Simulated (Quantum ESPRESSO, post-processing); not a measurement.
# SnO2(110), rutile, stepped through the number of trilayers, part 5 of 12

Wanted: a table for SnO2(110), rutile against the number of trilayers, and what can be fitted to it.

Quantum ESPRESSO 7.5; plane-wave DFT, PBE, GBRV ultrasoft pseudopotentials.

So far. Step 2 (Relaxing cell and ions of the reference):  The last row is no step: it is a fresh SCF in the final cell with a new plane-wave basis, +20 meV from the row before. Step 4 (Relaxing the ions, 2 trilayers): The relaxation lowers the energy by 113 meV an atom.

## Step 7: Ground state, 2 trilayers: field 0.1 V/Å

The same atoms in a field; the change of the dipole measures the screening.

The input, m0.f1.in:

```
&control
  prefix = 'm0.f1'
  outdir = './out'
  pseudo_dir = './pseudo'
  calculation = 'scf'
  tprnfor = .true.
  tefield = .true.
  dipfield = .true.
/
&system
  ibrav = 0
  nat = 12
  ntyp = 2
  ecutwfc = 40
  ecutrho = 200
  occupations = 'fixed'
  edir = 3
  emaxpos = 0.97
  eopreg = 0.04
  eamp = 0.00194469
  nbnd = 56
/
&electrons
  conv_thr = 1e-09
  mixing_beta = 0.4
  electron_maxstep = 120
  mixing_mode = 'plain'
  startingpot = 'file'
/
ATOMIC_SPECIES
  O   15.9990  o_pbe_v1.2.uspp.F.UPF
  Sn  118.7100  sn_pbe_v1.4.uspp.F.UPF
CELL_PARAMETERS angstrom
  3.23390932600000 0.00000000000000 0.00000000000000
  0.00000000000000 6.80079986300000 0.00000000000000
  0.00000000000000 0.00000000000000 21.96918709345541
ATOMIC_POSITIONS crystal
  O   0.000000000000 0.500000000000 0.352946554000
  Sn  0.000000000000 0.000000000000 0.434496834000
  Sn  0.500000000000 0.500000000000 0.406282289700
  O   0.500000000000 0.813580472800 0.417007973100
  O   0.500000000000 0.186419527200 0.417007973100
  O   0.000000000000 0.500000000000 0.474383697000
  O   0.000000000000 0.000000000000 0.525616303000
  Sn  0.000000000000 0.500000000000 0.565503166000
  Sn  0.500000000000 0.000000000000 0.593717710300
  O   0.500000000000 0.313580472800 0.582992026900
  O   0.500000000000 0.686419527200 0.582992026900
  O   0.000000000000 0.000000000000 0.647053446000
K_POINTS automatic
  4 4 1 0 0 0
```

Started as:

```sh
$ cp -r out/m0.f0.save out/m0.f1.save
$ OMP_NUM_THREADS=1 mpirun -n 8 pw.x -nk 1 -in m0.f1.in > m0.f1.out
```

Output:

```text
[banner, memory and clock lines left out]
Program PWSCF v.7.5 starts
[citation notice left out]

[...]
bravais-lattice index     =            0
     lattice parameter (alat)  =       6.1112  a.u.
     unit-cell volume          =    3260.6067 (a.u.)^3
     number of atoms/cell      =           12
     number of atomic types    =            2
     number of electrons       =       104.00
     number of Kohn-Sham states=           56
     kinetic-energy cutoff     =      40.0000  Ry
     charge density cutoff     =     200.0000  Ry
     scf convergence threshold =      1.0E-09
     mixing beta               =       0.4000
     number of iterations used =            8  plain     mixing
     Exchange-correlation=  SLA  PW   PBX  PBC
                           (   1   4   3   4   0   0   0)

[...]
PseudoPot. # 1 for O  read from file:
     ./pseudo/o_pbe_v1.2.uspp.F.UPF
     Pseudo is Ultrasoft + core correction, Zval =  6.0
     Generated by new atomic code, or converted to UPF format
     Using radial grid of  737 points,  5 beta functions with:
                l(1) =   0
                l(2) =   0
                l(3) =   1
                l(4) =   1
                l(5) =   2
     Q(r) pseudized with  8 coefficients,  rinner =    0.900   0.900   0.900
                                                       0.900   0.900

     PseudoPot. # 2 for Sn read from file:
     ./pseudo/sn_pbe_v1.4.uspp.F.UPF
     Pseudo is Ultrasoft + core correction, Zval = 14.0
     Generated by new atomic code, or converted to UPF format
     Using radial grid of  891 points,  6 beta functions with:
                l(1) =   0
                l(2) =   0
                l(3) =   1
                l(4) =   1
                l(5) =   2
                l(6) =   2
     Q(r) pseudized with  8 coefficients,  rinner =    1.350   1.350   1.350
                                                       1.350   1.350

     atomic species   valence    mass     pseudopotential
     O                 6.00    15.99900     O ( 1.00)
     Sn               14.00   118.71000     Sn( 1.00)

     No symmetry found

[...]
number of k points=    10
[...]
Dense  grid:   155673 G-vectors     FFT dimensions: (  27,  60, 192)

     Smooth grid:   111449 G-vectors     FFT dimensions: (  25,  54, 180)

     The initial density is read from file :
     ./out/m0.f1.save/charge-density

     negative rho (up, down):  8.589E-04 0.000E+00

     Adding external electric field

     Computed dipole along edir(3) :
        Dipole                0.0000 Ry au,          0.0000 Debye
        Dipole field          0.0000 Ry au,

        E field amplitude [Ha a.u.]:  1.9447E-03
        Potential amp.        0.1550 Ry
        Total length         39.8551 bohr

     Starting wfcs are   68 randomized atomic wfcs

     per-process dynamical memory:    39.5 Mb

     Self-consistent Calculation

     iteration #  1     ecut=    40.00 Ry     beta= 0.40
     Davidson diagonalization with overlap
     ethr =  1.00E-05,  avg # of iterations = 11.6

     negative rho (up, down):  8.575E-04 0.000E+00

     Adding external electric field

     Computed dipole along edir(3) :
        Dipole                0.2805 Ry au,          0.7130 Debye
        Dipole field          0.0011 Ry au,

        E field amplitude [Ha a.u.]:  1.9447E-03
        Potential amp.        0.0688 Ry
        Total length         39.8551 bohr

     total energy              =    -895.43046842 Ry
     estimated scf accuracy    <       0.00678705 Ry

     iteration #  2     ecut=    40.00 Ry     beta= 0.40
[...]
negative rho (up, down):  8.578E-04 0.000E+00

[...]
Dipole                0.1360 Ry au,          0.3457 Debye
[...]
E field amplitude [Ha a.u.]:  1.9447E-03
[...]
total energy              =    -895.43189907 Ry
     estimated scf accuracy    <       0.01501421 Ry

     iteration #  3     ecut=    40.00 Ry     beta= 0.40
[...]
negative rho (up, down):  8.579E-04 0.000E+00

[...]
Dipole                0.1284 Ry au,          0.3263 Debye
[...]
E field amplitude [Ha a.u.]:  1.9447E-03
[...]
total energy              =    -895.43375306 Ry
     estimated scf accuracy    <       0.00008701 Ry

     iteration #  4     ecut=    40.00 Ry     beta= 0.40
[...]
negative rho (up, down):  8.581E-04 0.000E+00

[...]
Dipole                0.1331 Ry au,          0.3383 Debye
[...]
E field amplitude [Ha a.u.]:  1.9447E-03
[...]
total energy              =    -895.43383700 Ry
     estimated scf accuracy    <       0.00003514 Ry

     iteration #  5     ecut=    40.00 Ry     beta= 0.40
[...]
negative rho (up, down):  8.584E-04 0.000E+00

[...]
Dipole                0.1366 Ry au,          0.3472 Debye
[...]
E field amplitude [Ha a.u.]:  1.9447E-03
[...]
total energy              =    -895.43383787 Ry
     estimated scf accuracy    <       0.00000654 Ry

     iteration #  6     ecut=    40.00 Ry     beta= 0.40
[...]
negative rho (up, down):  8.585E-04 0.000E+00

[...]
Dipole                0.1373 Ry au,          0.3490 Debye
[...]
E field amplitude [Ha a.u.]:  1.9447E-03
[...]
total energy              =    -895.43383905 Ry
     estimated scf accuracy    <       0.00000020 Ry

     iteration #  7     ecut=    40.00 Ry     beta= 0.40
[...]
negative rho (up, down):  8.587E-04 0.000E+00

[...]
Dipole                0.1369 Ry au,          0.3481 Debye
[...]
E field amplitude [Ha a.u.]:  1.9447E-03
[...]
total energy              =    -895.43383915 Ry
     estimated scf accuracy    <       0.00000034 Ry

     iteration #  8     ecut=    40.00 Ry     beta= 0.40
[...]
negative rho (up, down):  8.587E-04 0.000E+00

[...]
Dipole                0.1370 Ry au,          0.3483 Debye
[...]
E field amplitude [Ha a.u.]:  1.9447E-03
[...]
total energy              =    -895.43383920 Ry
     estimated scf accuracy    <          8.8E-09 Ry

     iteration #  9     ecut=    40.00 Ry     beta= 0.40
[...]
negative rho (up, down):  8.588E-04 0.000E+00

[...]
Dipole                0.1371 Ry au,          0.3485 Debye
[...]
E field amplitude [Ha a.u.]:  1.9447E-03
[...]
total energy              =    -895.43383920 Ry
     estimated scf accuracy    <          4.1E-09 Ry

     iteration # 10     ecut=    40.00 Ry     beta= 0.40
[...]
negative rho (up, down):  8.588E-04 0.000E+00

[...]
Dipole                0.1371 Ry au,          0.3486 Debye
[...]
E field amplitude [Ha a.u.]:  1.9447E-03
[...]
End of self-consistent calculation

          k = 0.0000 0.0000 0.0000 ( 13919 PWs)   bands (ev):

   -23.7541 -23.7105 -23.1893 -23.1515 -23.1448 -23.1356 -23.1080 -23.0902
   -23.0394 -22.9962 -22.8672 -22.7569 -22.3220 -22.2800 -22.2522 -22.2503
   -22.2091 -22.1812 -22.1275 -22.0559 -20.8433 -20.1242 -19.5795 -19.5088
   -19.3133 -18.6010 -18.1587 -18.0433  -9.8267  -8.4797  -7.8814  -6.1885
    -6.0179  -6.0107  -5.9022  -5.7290  -5.3089  -4.8337  -4.7497  -4.7003
    -4.3670  -4.1486  -4.0856  -4.0500  -3.8016  -3.2868  -3.2094  -3.1573
    -3.1150  -2.9942  -2.6865  -2.4760  -1.3324  -0.3257   1.5342   1.9867

          k = 0.0000 0.1189 0.0000 ( 13892 PWs)   bands (ev):

   -23.7412 -23.6985 -23.1887 -23.1608 -23.1433 -23.1352 -23.1150 -23.0898
   -23.0394 -22.9962 -22.8595 -22.7686 -22.3208 -22.2800 -22.2524 -22.2492
   -22.2091 -22.1811 -22.1280 -22.0564 -20.7688 -20.2125 -19.8463 -19.6332
   -18.9586 -18.6170 -18.0943 -18.0035  -9.6674  -8.5464  -8.1131  -6.9168
    -5.9187  -5.8411  -5.6812  -5.6685  -5.1515  -4.8700  -4.6659  -4.6268
    -4.6020  -4.0158  -3.9891  -3.9458  -3.9002  -3.3831  -3.1999  -3.1656
    -3.1162  -2.9782  -2.7124  -2.5586  -0.9488  -0.2092   1.4341   1.8124

[...]
highest occupied, lowest unoccupied level (ev):    -2.4349   -1.3324

!    total energy              =    -895.43383920 Ry
     estimated scf accuracy    <          1.3E-10 Ry

     The total energy is the sum of the following terms:
     one-electron contribution =   -6032.06942544 Ry
     hartree contribution      =    3052.15527003 Ry
     xc contribution           =    -230.94101776 Ry
     ewald contribution        =    2315.42179489 Ry
     electric field correction =      -0.00046092 Ry

     convergence has been achieved in  10 iterations

     negative rho (up, down):  8.588E-04 0.000E+00

     Forces acting on atoms (cartesian axes, Ry/au):

     atom    1 type  1   force =    -0.00000001   -0.00000001   -0.00173975
     atom    2 type  2   force =     0.00000058   -0.00000006    0.00269276
     atom    3 type  2   force =     0.00000043    0.00000030    0.00297191
     atom    4 type  1   force =    -0.00000008   -0.00025317   -0.00097489
     atom    5 type  1   force =     0.00000000    0.00025292   -0.00097494
     atom    6 type  1   force =    -0.00000000   -0.00000008   -0.00199174
     atom    7 type  1   force =    -0.00000002   -0.00000011   -0.00199609
     atom    8 type  2   force =    -0.00000042   -0.00000007    0.00270341
     atom    9 type  2   force =    -0.00000050    0.00000071    0.00297073
     atom   10 type  1   force =    -0.00000010    0.00031175   -0.00098332
     atom   11 type  1   force =     0.00000007   -0.00031205   -0.00098324
     atom   12 type  1   force =     0.00000006   -0.00000014   -0.00169484

     Total force =     0.007087     Total SCF correction =     0.000066

[...]
```

Elapsed: 30 s, on 8 MPI ranks of Arm Neoverse V2, shared host; peak memory 0.89 GiB; 4 min of CPU time.

Numbers from this step:

```
free energy                          : -12182.9980 eV
dipole along the normal              : 0.07258 e·Å
valence top, on the run's zero       : -2.435 eV
conduction bottom, on the run's zero : -1.332 eV
gap by band count                    : 1.103 eV
```

## Step 8: Potential by pp.x, 2 trilayers

The input, m0.f1.pot.in:

```
&inputpp
  prefix = 'm0.f1'
  outdir = './out'
  filplot = 'm0.f1.pot.dat'
  plot_num = 11
/
```

Started as:

```sh
$ OMP_NUM_THREADS=1 mpirun -n 8 pp.x -in m0.f1.pot.in > m0.f1.pot.out
```

Output:

```text
[banner, memory and clock lines left out]
Program POST-PROC v.7.5 starts
[citation notice left out]

[...]
./out/m0.f1.save/

[...]
negative rho (up, down):  8.588E-04 0.000E+00

     Adding external electric field

     Computed dipole along edir(3) :
        Dipole                0.1371 Ry au,          0.3486 Debye
        Dipole field          0.0005 Ry au,

        E field amplitude [Ha a.u.]:  1.9447E-03
        Potential amp.        0.1129 Ry
        Total length         39.8551 bohr

     Calling punch_plot, plot_num =  11

     Adding external electric field

     Computed dipole along edir(3) :
        Dipole                0.1371 Ry au,          0.3486 Debye
        Dipole field          0.0005 Ry au,

        E field amplitude [Ha a.u.]:  1.9447E-03
        Potential amp.        0.1129 Ry
        Total length         39.8551 bohr

     Writing data to file  m0.f1.pot.dat
     Message from routine chdens:
     namelist plot not found or invalid, exiting
```

Run time: 0.94 s. Hardware: 8 MPI ranks; peak memory 0.12 GiB; 6.7 s of CPU time.

This step gave:

```
slope of the potential above                                          : 0.1000 eV/Å
upper vacuum line continued to the top atoms, over the valence top    : 7.713 eV
slope of the potential below                                          : 0.09999 eV/Å
lower vacuum line continued to the bottom atoms, over the valence top : 7.664 eV
```

Electrostatic potential energy of an electron, with the sawtooth; zero at the highest filled level of the SCF mesh. Table of potential energy, planar mean by z:

```
z (Å)  potential energy, planar mean (eV)
    0                                7.29
    1                                6.99
    2                                7.09
    3                                7.19
    4                                7.29
    5                                7.39
    6                                7.47
    7                                6.88
    8                               0.999
    9                               -15.0
   10                               -3.99
   11                                3.53
   12                               -4.20
   13                               -14.3
   14                                1.17
   15                                7.19
   16                                7.87
   17                                7.99
   18                                8.09
   19                                8.19
   20                                8.29
   21                                8.39
```

The slope in the vacuum is 0.100 eV/Å for an applied 0.10 V/Å, as it should be.

## Step 9: Response between 0 and 0.1 V/A, ions held, 2 trilayers

The polarisability follows from the two dipoles.

Numbers from this step:

```
change of slope in the vacuum : 0.10000 eV/Å
polarisability a cell         : 10.45 Å³
sheet polarisability 4πα/A    : 5.971 Å
```

Change of the potential energy, second field less first against z:

```csv
z (Å),"change of the potential energy, second field less first (eV)"
0,-0.400
1,-0.700
2,-0.600
3,-0.500
4,-0.400
5,-0.300
6,-0.201
7,-0.111
8,-0.0556
9,-0.0330
10,-0.0180
11,2.6e-4
12,0.0185
13,0.0335
14,0.0570
15,0.114
16,0.204
17,0.303
18,0.403
19,0.503
20,0.603
21,0.703
```

[end of part 5 of 12]

[Logs are printed without paths, hosts, clocks, repeated set-up lines and the standing remarks that a program may print on its own settings, such as how far it seeks lower states.]

[Hosts, paths, dates, database ids (printed as entryN), source tags and the programs' standing remarks are cut or masked in the printed files.]

[Maps of the electrostatic potential energy from the unnamed code leave out the sawtooth potential of an applied field or a dipole correction, so their vacuum need not be flat; planar profiles and work functions include it.]
